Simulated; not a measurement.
# Phonon-limited resistivity of ThS (Fm-3m), part 2 of 4

Each step names its level of theory.

So far. Step 2 (Quick single point): The start is at -1.5 GPa on this mesh and has no gap. Step 4 (Single point at the fixed cell): Against step 3 (now occupations Methfessel-Paxton and smearing width 0.2 eV), the free energy moves by +1.8 meV an atom.

### 5. Phonons: q 2×2×2, k 6×6×6

Level of this step: DFT PBEsol, scalar-relativistic, plane waves, PAW.

Couplings are defined for a stable lattice alone, so phonons come first.

input.yaml reads:

```yaml
crystal:
  lattice:
    - [0.0, 2.841, 2.841]
    - [2.841, 0.0, 2.841]
    - [2.841, 2.841, 0.0]
  atoms:
    - { symbol: Th, position: [0.0, 0.0, 0.0] }
    - { symbol: S, position: [0.5, 0.5, 0.5] }
kpoints:
  mp_grid: { grid: [6, 6, 6] }
hamiltonian:
  xc: pbesol
scf:
  occupations: { method: methfessel_paxton, width: 0.2 }
output:
  eigenvalues: true
phonons:
  method: dfpt
  qmesh: [2, 2, 2]
  temperatures: { t_max: 400, t_step: 50 }
  qpath:
    path:
      - [[0.0, 0.0, 0.0], [0.5, 0.0, 0.5], [0.625, 0.25, 0.625]]
      - [[0.375, 0.375, 0.75], [0.0, 0.0, 0.0], [0.5, 0.5, 0.5], [0.5, 0.25, 0.75], [0.5, 0.0, 0.5]]
    npoints: 10
```

Started as:

```bash
> dft run input.yaml --threads 8 --pin off --max-ram 20480MiB --backend cpu --events-out ev --progress --plain --runs-dir out
```

Numbers of over 12 decimals in the logs are rounded to 6 here.

The log of the run:

```text
[...]
Crystal: 2 atoms, lattice volume = 45.861 Å³
Basis set: ecut = 420 eV, 893 PW (Γ), exchange–correlation on 54×54×54 points (8 copies of the dense FFT grid, shifted against one another)
Bands: 13, of which v1, the nominal top of the filled ones, is band 9 counted from 1 (8 counted from 0)
Symmetry: 48 space group operations
k-points: 16 of 216
[...]
SCF iter   1: F=—  HF=-13944.879609 eV  |F-HF|=—  |Δ(HF+E_count)|=         —  Δρ=3.49e-3  dr2=6.46e-3  ethr=1.77e-3  ⟨swp⟩=4.9  Hψ=2354  notcnv=0
automatic band count: the SCF goes on with 17 bands, as 13 were too few: they end inside the smearing window of the response
[...]
SCF iter   2: F=—  HF=-13944.878153 eV  |F-HF|=—  |Δ(HF+E_count)|=   1.46e-3  S|Δr|=    0.00e0  Δρ=1.83e-3  dr2=1.23e-3  ethr=3.59e-5  ⟨swp⟩=1.4  Hψ=426  notcnv=0
[...]
SCF iter   8: F=-13944.878134 eV  HF=-13944.878134 eV  |F-HF|=3.64e-12  |Δ(HF+E_count)|=  1.82e-12  S|Δr|=    0.00e0  Δρ=1.58e-7  dr2=5.40e-12  ethr=1.00e-12  ⟨swp⟩=9.5  Hψ=1344  notcnv=0
SCF 1 converged in 8 iterations: F = -13944.878134 eV  dr2 = 5.40e-12
[...]
iter 1 solved again at ethr=2.48e-7 eV; its pass at ethr=3.10e-3 eV (dr2=4.47e-5 eV) is discarded
SCF iter   1: F=—  HF=-13944.878135 eV  |F-HF|=—  |Δ(HF+E_count)|=         —  Δρ=3.53e-7  dr2=3.60e-11  ethr=2.48e-7  ⟨swp⟩=3.1  Hψ=1790  notcnv=0
eigensolver tolerance schedule: the retry pair's looser diagonalisation over-reported the residual by 1243140.80 of it (diagonalisation noise at an unbounded share of the residual, at the tolerance the schedule requests for it); recorded, not acted on — ethr = c·dr2/N_el stays at c = 1.0e-1
[...]
SCF iter   2: F=—  HF=-13944.878134 eV  |F-HF|=—  |Δ(HF+E_count)|=   3.35e-7  S|Δr|=    0.00e0  Δρ=1.45e-7  dr2=6.26e-12  ethr=1.00e-12  ⟨swp⟩=1.9  Hψ=903  notcnv=0
SCF iter   3: F=-13944.878134 eV  HF=-13944.878134 eV  |F-HF|=5.46e-12  |Δ(HF+E_count)|=  1.27e-11  S|Δr|=    0.00e0  Δρ=9.59e-8  dr2=2.50e-12  ethr=1.00e-12  ⟨swp⟩=1.0  Hψ=480  notcnv=0
SCF 2 converged in 3 iterations: F = -13944.878134 eV  dr2 = 2.50e-12
phonons: the bands overlap, so this run is a metal and interpolates without the dipole-dipole term. If the crystal is really an insulator or semiconductor, its LO-TO splitting is missing
NSCF: frozen V_eff on 16 k-points
[...]
DFPT response loops at q = (0, 0, 0) (fractional): preconditioner auto → Kerker (q_TF=auto, 2.335 Å⁻¹) (partly filled bands, converged f_vac=0.000); β = 1.00, the filter's whole step (`scf.mixing.beta` (0.50) is not read by the response loops under this deck's `scf.mixing.preconditioner`; to damp them name `kerker` or `kerker_dos`, under which they read `scf.mixing.beta`, and type it under 1.00, their step now; both keys bind the ground state too); Broyden in place of MSR1
[...]
SCF converged after 8 iterations
Stability not checked: this state was not tested for a lower state beside it, because cold or Methfessel-Paxton smearing, or corrected tetrahedra, fill the levels in a way that the test cannot read (fill_not_monotonic; see scf.lower_state_search)
Free energy (F): -13944.878134 eV
[...]
Internal energy: -13944.862788 eV  (E = F + TS)
E sigma→0 (E₀):  -13944.874298 eV
Entropy (-TS):   -0.015346 eV (-7.673 meV/atom)
Fermi energy:    14.865393 eV
[...]
--- Band table (eV; the first three rows and the last of 16) ---
  k-point 0: bands = [... 5 lower, 10.8900, 10.8900, 10.8900, 14.4457, 14.4457, 14.4457, 15.6749, 15.6749, ... 4 higher]
  k-point 1: bands = [... 5 lower, 9.9443, 10.3664, 10.3664, 14.2269, 14.8346, 14.8346, 16.3129, 16.3129, ... 4 higher]
  k-point 2: bands = [... 5 lower, 8.5672, 9.6075, 9.6075, 14.7110, 15.6900, 15.6900, 16.9297, 16.9297, ... 4 higher]
  k-point 15: bands = [... 5 lower, 9.6591, 10.8799, 11.0521, 13.4329, 15.6893, 16.7224, 16.8948, 16.9062, ... 4 higher]
--- Phonons (Γ-DFPT): 2 representative perturbations + reference (Σ response iterations 6) ---
  ASR residual: 7.425e-5 → 0.000e0 eV/Å²; symmetrization residual: 5.641e-7 eV/Å²
  ASR residual per site (eV/Å²): 7.43e-5 2.90e-5
  Γ frequencies (cm⁻¹): 0.00 0.00 0.00 279.38 279.38 279.38
--- Phonons (arbitrary-q DFPT): 3 irreducible q on the 2×2×2 mesh ---
  q = [0.0000, 0.0000, 0.0000] (star 1, of the zone-centre solve; hermiticity 1.40e-7, symmetrization 2.16e-13): -0.00 -0.00 -0.00 279.38 279.38 279.38
  q = [0.0000, 0.0000, -0.5000] (star 4, 2 solved perturbations on 68 of 216 k-point pairs; hermiticity 4.31e-12, symmetrization 2.17e-12): 96.40 96.40 103.96 300.21 300.21 303.00
  q = [0.0000, -0.5000, -0.5000] (star 3, 4 solved perturbations in 152 linear systems a pass and spin channel, the states on 46 of 216 k-point pairs; hermiticity 4.76e-7, symmetrization 8.99e-12): 43.25 69.84 69.84 277.60 277.60 284.88
  sum rule: each row above includes the acoustic sum rule's correction from the zone centre's row sums; it moved no ω² by more than (0.50 cm⁻¹)²
  mesh force constants: q→R imaginary residual 4.73e-17; ASR residual 7.425e-5 → 0.000e0 eV/Å²; symmetrization residual 7.105e-15 eV/Å²
  interpolated dispersion: 62 rows × 6 modes
  density of states and harmonic sums: on the 20×20×20 q-mesh, interpolated from the force constants of a 2×2×2 supercell (no non-analytic term)
  largest difference from the sums on the solved wave vectors: F 1.85e-2 eV, S 7.85e-5 and C_V 3.23e-5 eV/K
  zero-point energy: 0.068826 eV/cell   skipped modes (ω ≤ 0): 3   left out of the sums: 6.25e-5 of the cell's modes: C_V's classical limit lies that fraction below 3 k_B per atom; for a crystal, a wire or a layer, F and S can be off by more, and a phonons.interpolated_qmesh denser along its periods is the remedy for the sampling
```

The job ended after 10 s (8 threads of Arm Neoverse N1, shared host; peak memory 0.53 GiB; 65 s of CPU time).

This step gave:

```yaml
zero_point_energy: 0.06883 eV/cell
share_of_imaginary_modes_in_the_plain_interpolation_between_solved_wavevectors: 0
highest_frequency_solved_or_plainly_interpolated: 303 cm⁻¹
debye_temperature_second_moment: 396 K
```

Solved on the 2×2×2 mesh alone; all other wavevectors are interpolated. The phonon branches at the labelled points (cm⁻¹):

| point | branch 1 | branch 2 | branch 3 | branch 4 | branch 5 | branch 6 |
| --- | --- | --- | --- | --- | --- | --- |
| Γ | 0 | 0 | 0 | 279 | 279 | 279 |
| halfway | 53 | 53 | 98 | 278 | 289 | 289 |
| X | 43 | 70 | 70 | 278 | 278 | 285 |
| halfway | 47 | 76 | 77 | 279 | 280 | 288 |
| U | 54 | 87 | 90 | 283 | 284 | 294 |
| jump to K | 54 | 87 | 90 | 283 | 284 | 294 |
| halfway | 53 | 90 | 95 | 287 | 288 | 297 |
| Γ | 0 | 0 | 0 | 279 | 279 | 279 |
| halfway | 73 | 73 | 78 | 289 | 289 | 290 |
| L | 96 | 96 | 104 | 300 | 300 | 303 |
| halfway | 82 | 84 | 104 | 289 | 296 | 297 |
| W | 61 | 61 | 108 | 277 | 292 | 292 |
| halfway | 50 | 68 | 91 | 277 | 284 | 289 |
| X | 43 | 70 | 70 | 278 | 278 | 285 |

The phonon branches as a text plot (rows in cm⁻¹):

```
    297 |                *********           ****************
    284 |************************************         ***   *****
    271 |    **      *                                   ********
    259 |
    246 |
    234 |
    221 |
    208 |
    196 |
    183 |
    170 |
    158 |
    145 |
    133 |
    120 |
    107 |                   ****                *************
     95 |    ****         *******             ********       *
     82 |   *    *     ****      *          ***      ***      *
     69 |        *******          **       **           *   *****
     57 |  *   **   *    ********         **             *****
     44 |    **      ****        *  *     *                   ***
     32 | * *                     ***    *
     19 | **                         *  *
      6 |*                            **
         Γ           X  U|K            Γ         L        W     X
```

Lowest modes at the softest wavevector of the mesh. Modes at q = (0.500, 0.500, 0.000), with each element's share of the kinetic energy:

| mode | frequency (cm⁻¹) | Th % | S % |
| --- | --- | --- | --- |
| 1 | 43.2 | 89 | 11 |
| 2 | 69.8 | 90 | 10 |
| 3 | 69.8 | 90 | 10 |
| 4 | 277.6 | 10 | 90 |
| 5 | 277.6 | 10 | 90 |
| 6 | 284.9 | 11 | 89 |

Displacements in mode 1 (43.2 cm⁻¹), the largest set to 1, in the home cell:
```
Th1 0.00 0.00 1.00
S2  0.00 0.00 0.94
```

Displacements in mode 4 (277.6 cm⁻¹), the largest set to 1, in the home cell:
```
Th1  0.00 -0.12  0.00
S2   0.00 -1.00  0.00
```

Among the solved wavevectors the lowest mode, translations apart, is 43.2 cm⁻¹, so these are real on this k mesh.

### 6. Coupling and resistivity: q 2×2×2, k 6×6×6, scattering 8×8×8

The cheapest meshes give a first estimate and the cost of a run.

Edit input.yaml of step 5 so:

```diff
@@ -25 +25,6 @@
     npoints: 10
+  electrical_resistivity:
+    mesh: [8, 8, 8]
+    temperatures: [20.0, 50.0, 77.0, 100.0, 150.0, 200.0, 300.0, 400.0]
+  superconductivity: { mesh: [8, 8, 8], eliashberg_equations: false }
+  electron_occupations: "off"
```

The log of the run:

```text
[...]
Crystal: 2 atoms, lattice volume = 45.861 Å³
Basis set: ecut = 420 eV, 893 PW (Γ), exchange–correlation on 54×54×54 points (8 copies of the dense FFT grid, shifted against one another)
Bands: 13, of which v1, the nominal top of the filled ones, is band 9 counted from 1 (8 counted from 0)
Symmetry: 48 space group operations
k-points: 16 of 216
[...]
SCF iter   1: F=—  HF=-13944.879609 eV  |F-HF|=—  |Δ(HF+E_count)|=         —  Δρ=3.49e-3  dr2=6.46e-3  ethr=1.77e-3  ⟨swp⟩=4.9  Hψ=2354  notcnv=0
[...]
SCF iter   8: F=-13944.878134 eV  HF=-13944.878134 eV  |F-HF|=3.64e-12  |Δ(HF+E_count)|=  1.82e-12  S|Δr|=    0.00e0  Δρ=1.58e-7  dr2=5.40e-12  ethr=1.00e-12  ⟨swp⟩=9.5  Hψ=1344  notcnv=0
SCF 1 converged in 8 iterations: F = -13944.878134 eV  dr2 = 5.40e-12
[...]
SCF iter   3: F=-13944.878134 eV  HF=-13944.878134 eV  |F-HF|=5.46e-12  |Δ(HF+E_count)|=  1.27e-11  S|Δr|=    0.00e0  Δρ=9.59e-8  dr2=2.50e-12  ethr=1.00e-12  ⟨swp⟩=1.0  Hψ=480  notcnv=0
SCF 2 converged in 3 iterations: F = -13944.878134 eV  dr2 = 2.50e-12
[...]
Bands: 17, of which v1, the nominal top of the filled ones, is band 9 counted from 1 (8 counted from 0)
SCF iter   1: F=—  HF=-13944.879609 eV  |F-HF|=—  |Δ(HF+E_count)|=         —  Δρ=3.49e-3  dr2=6.46e-3  ethr=1.77e-3  ⟨swp⟩=4.9  Hψ=1303  notcnv=0
[...]
SCF iter   8: F=-13944.878134 eV  HF=-13944.878134 eV  |F-HF|=1.82e-12  |Δ(HF+E_count)|=  5.46e-12  S|Δr|=    0.00e0  Δρ=1.58e-7  dr2=5.39e-12  ethr=1.00e-12  ⟨swp⟩=3.0  Hψ=600  notcnv=0
SCF 3 converged in 8 iterations: F = -13944.878134 eV  dr2 = 5.39e-12
[...]
SCF converged after 8 iterations
[...]
Free energy (F): -13944.878134 eV
[...]
Internal energy: -13944.862788 eV  (E = F + TS)
E sigma→0 (E₀):  -13944.874298 eV
Entropy (-TS):   -0.015346 eV (-7.673 meV/atom)
Fermi energy:    14.865393 eV
[...]
--- Band table (eV; the first three rows and the last of 16) ---
  k-point 0: bands = [... 5 lower, 10.8900, 10.8900, 10.8900, 14.4457, 14.4457, 14.4457, 15.6749, 15.6749, ... 4 higher]
  k-point 1: bands = [... 5 lower, 9.9443, 10.3664, 10.3664, 14.2269, 14.8346, 14.8346, 16.3129, 16.3129, ... 4 higher]
  k-point 2: bands = [... 5 lower, 8.5672, 9.6075, 9.6075, 14.7110, 15.6900, 15.6900, 16.9297, 16.9297, ... 4 higher]
  k-point 15: bands = [... 5 lower, 9.6591, 10.8799, 11.0521, 13.4329, 15.6893, 16.7224, 16.8948, 16.9062, ... 4 higher]
[...]
ASR residual: 7.348e-5 → 0.000e0 eV/Å²; symmetrization residual: 7.693e-8 eV/Å²
  ASR residual per site (eV/Å²): 7.35e-5 2.85e-5
  Γ frequencies (cm⁻¹): 0.00 0.00 0.00 279.38 279.38 279.38
--- Phonons (arbitrary-q DFPT): 3 irreducible q on the 2×2×2 mesh ---
[...]
interpolated dispersion: 62 rows × 6 modes
[...]
--- Electrical resistivity: potentials and phonons of a 2×2×2 supercell ---
  scattering by harmonic phonons alone, with no dipole-dipole term; scattering by other electrons, impurities, surfaces and spin disorder is left out, and so is spin–orbit coupling
  the resistivity is that of a variational response, whose dependence on the energy is improved iteratively
  at the Fermi level of each mesh (of a tensor a third of its trace):
           mesh   spin    states/(eV spin)  plasma energy (eV)         λ      λ_tr    ħω_log (meV)
          8×8×8                     0.6771              5.4635    0.2331    0.2413          11.635
          4×4×4                     0.4147              4.4055    0.1852    0.2164          12.159
  resistivity on the deck's mesh, µΩ·cm:
     T (K)       trace/3  mesh converged            xx            yy            zz    lowest order   relaxation time
     20.00     4.4716e-2              no     4.4716e-2     4.4716e-2     4.4716e-2       7.4869e-2         4.8654e-2
     50.00     7.7356e-1              no     7.7356e-1     7.7356e-1     7.7356e-1       8.6865e-1         7.9921e-1
     77.00      1.6388e0              no      1.6388e0      1.6388e0      1.6388e0        1.7361e0          1.6763e0
    100.00      2.3884e0              no      2.3884e0      2.3884e0      2.3884e0        2.4979e0          2.4341e0
    150.00      4.0369e0              no      4.0369e0      4.0369e0      4.0369e0        4.1802e0          4.0961e0
    200.00      5.6716e0              no      5.6716e0      5.6716e0      5.6716e0        5.8550e0          5.7414e0
    300.00      8.8774e0              no      8.8774e0      8.8774e0      8.8774e0        9.1567e0          8.9651e0
    400.00      1.2031e1              no      1.2031e1      1.2031e1      1.2031e1        1.2416e1          1.2133e1
  mean free path at 20 K (of a tensor a third of its trace): 3329 nm by what each carries, 2476 by the Fermi surface alone
  Hall coefficient in a weak field at 20 K (a third of the trace): -1.721e-10 m³/C (as a tensor it moves by 0.4 % between the two finest meshes); by each state's relaxation time: -1.691e-10 m³/C; by a constant relaxation time: -1.413e-10 m³/C
[...]
the resistivity times a path that all electrons share, by the Fermi surface of the deck's mesh alone (a third of the trace): 1.107e-15 Ω·m²
  not converged in the mesh (λ; λ_tr; the resistivity at 20 K by 18.61 %; the resistivity at 50 K by 36.22 %; the resistivity at 77 K by 37.65 %; the resistivity at 100 K by 38.45 %; the resistivity at 150 K by 39.68 %; the resistivity at 200 K by 40.34 %; the resistivity at 300 K by 40.91 %; the resistivity at 400 K by 41.27 %): between neighbouring meshes, the two finest first, λ moves by 20.55 %, λ_tr by 10.34 % and the resistivity by up to 41.27 %; an estimate, no bound, puts it up to 5.0e-7 % above the Boltzmann equation's exact value after up to 5 iterations (at most 30 are made, fewer where the estimate is under 1.0e-6 % of each spin channel's own resistivity)
  vibrations of 8 cells: unjudged by the run; compare a larger repeat
  the changes of the potential over all sites missed a rigid shift's by 0.00 % (the site terms' by 0.01 %)
  between the force constants' wavevectors the phonons are obtained by Fourier interpolation alone: phonons.electron_occupations is off
--- Superconductivity: potentials and phonons of a 2×2×2 supercell ---
  pairing by harmonic phonons, in the closed forms alone; spin fluctuations are left out, and so is spin–orbit coupling
           mesh         λ    ħω_log (meV)  μ* declared at (meV)
          8×8×8    0.2331          11.635               16.940
          4×4×4    0.1852          12.159               17.959
  λ by the species' shares of the modes' patterns: Th 0.1887, S 0.0444
  transition temperature on the deck's mesh (K), isotropic and anisotropic, restricted to the Fermi surface (FSR) and over the full bandwidth (FBW), and the last with the density of states resolved in a narrower window:
        μ*   McMillan   Allen–Dynes      iso. FSR      iso. FBW    aniso. FSR    aniso. FBW  narrow window
      0.08      0.013         0.013             -             -             -             -              -
      0.10      0.002         0.002             -             -             -             -              -
      0.12      0.000         0.000             -             -             -             -              -
      0.13      0.000         0.000             -             -             -             -              -
      0.14      0.000         0.000             -             -             -             -              -
      0.16      0.000         0.000             -             -             -             -              -
      0.20      0.000         0.000             -             -             -             -              -
  not judged without the Eliashberg equations: between neighbouring meshes, the two finest first, λ moves by 20.55 %
  vibrations of 8 cells: unjudged by the run; compare a larger repeat
[...]
```

Wall time 21 s (8 threads); peak memory 0.67 GiB.

This step gave:

| Quantity | Value |
| --- | --- |
| resistivity at 300 K | 8.877 μΩ cm |
| coupling constant λ | 0.2331 |
| density of states at the Fermi level | 0.6771 states/eV a spin and cell |
| log mean phonon energy ħω_log | 11.63 meV |
| transport coupling constant λ_tr | 0.2413, 0.2413, 0.2413 (xx, yy, zz) |
| Drude plasma energy | 5.463, 5.463, 5.463 eV (xx, yy, zz) |
| resistivity times mean free path | 11.07, 11.07, 11.07 × 10⁻¹⁶ Ω m² (xx, yy, zz) |
| second-moment phonon energy ħω₂ | 16.94 meV |
| coupling λ by branch | 0.0627, 0.0463, 0.0877, 0.0115, 0.0132, 0.0117 (branches by rank of frequency) |

Some points of the scattering mesh along the symmetry lines, up to three branches each (those of largest λ), at most 39 rows; the frequencies are those of the scattering step, which can differ from the solved and plainly interpolated ones; single rows converge slowly. Mode couplings:

| q1 | q2 | q3 | branch | ħω (meV) | λ_q | half width (meV) |
| --- | --- | --- | --- | --- | --- | --- |
| 0.25 | 0 | 0.25 | 1 | 6.55 | 0.0277 | 0.00253 |
| 0.25 | 0 | 0.25 | 2 | 6.55 | 0.0277 | 0.00253 |
| 0.25 | 0 | 0.25 | 3 | 12.13 | 0.107 | 0.0335 |
| 0.5 | 0 | 0.5 | 1 | 5.36 | 0.434 | 0.0265 |
| 0.5 | 0 | 0.5 | 2 | 8.66 | 0.0243 | 0.00388 |
| 0.5 | 0 | 0.5 | 3 | 8.66 | 0.0243 | 0.00388 |
| 0.375 | 0.375 | 0.75 | 1 | 6.67 | 0.159 | 0.015 |
| 0.375 | 0.375 | 0.75 | 2 | 10.83 | 0.0307 | 0.00765 |
| 0.375 | 0.375 | 0.75 | 3 | 11.18 | 0.0969 | 0.0258 |
| 0.125 | 0.125 | 0.25 | 1 | 5.03 | 0.0925 | 0.00497 |
| 0.125 | 0.125 | 0.25 | 2 | 8.67 | 0.0309 | 0.00494 |
| 0.125 | 0.125 | 0.25 | 3 | 9.11 | 0.131 | 0.023 |
| 0.25 | 0.25 | 0.25 | 1 | 9.02 | 0.0243 | 0.00421 |
| 0.25 | 0.25 | 0.25 | 2 | 9.02 | 0.0243 | 0.00421 |
| 0.25 | 0.25 | 0.25 | 3 | 9.65 | 0.148 | 0.0293 |
| 0.5 | 0.5 | 0.5 | 1 | 11.95 | 0.0273 | 0.00829 |
| 0.5 | 0.5 | 0.5 | 2 | 11.95 | 0.0273 | 0.00829 |
| 0.5 | 0.5 | 0.5 | 3 | 12.89 | 0.075 | 0.0265 |
| 0.5 | 0.25 | 0.75 | 1 | 7.51 | 0.114 | 0.0136 |
| 0.5 | 0.25 | 0.75 | 2 | 7.51 | 0.114 | 0.0136 |
| 0.5 | 0.25 | 0.75 | 3 | 13.37 | 0.0931 | 0.0354 |
| 0.5 | 0 | 0.5 | 1 | 5.36 | 0.434 | 0.0265 |
| 0.5 | 0 | 0.5 | 2 | 8.66 | 0.0243 | 0.00388 |
| 0.5 | 0 | 0.5 | 3 | 8.66 | 0.0243 | 0.00388 |

By its own test the run is not converged in the mesh. λ = 0.233 and 8.88 μΩ cm at 300 K. The run's own test puts 41 % between its two finest meshes on the component of the resistivity at 300 K that moves most, so it is not converged. By the run's own test λ moves by 21 % between its two finest scattering meshes.

(Part 2 of 4 ends here.)

[Logs are printed without paths, hosts, clocks, repeated set-up lines and the standing remarks that a program may print on its own settings, such as how far it seeks lower states.]

[Hosts, paths, dates, database ids (printed as entryN), source tags and the programs' standing remarks are cut or masked in the printed files.]
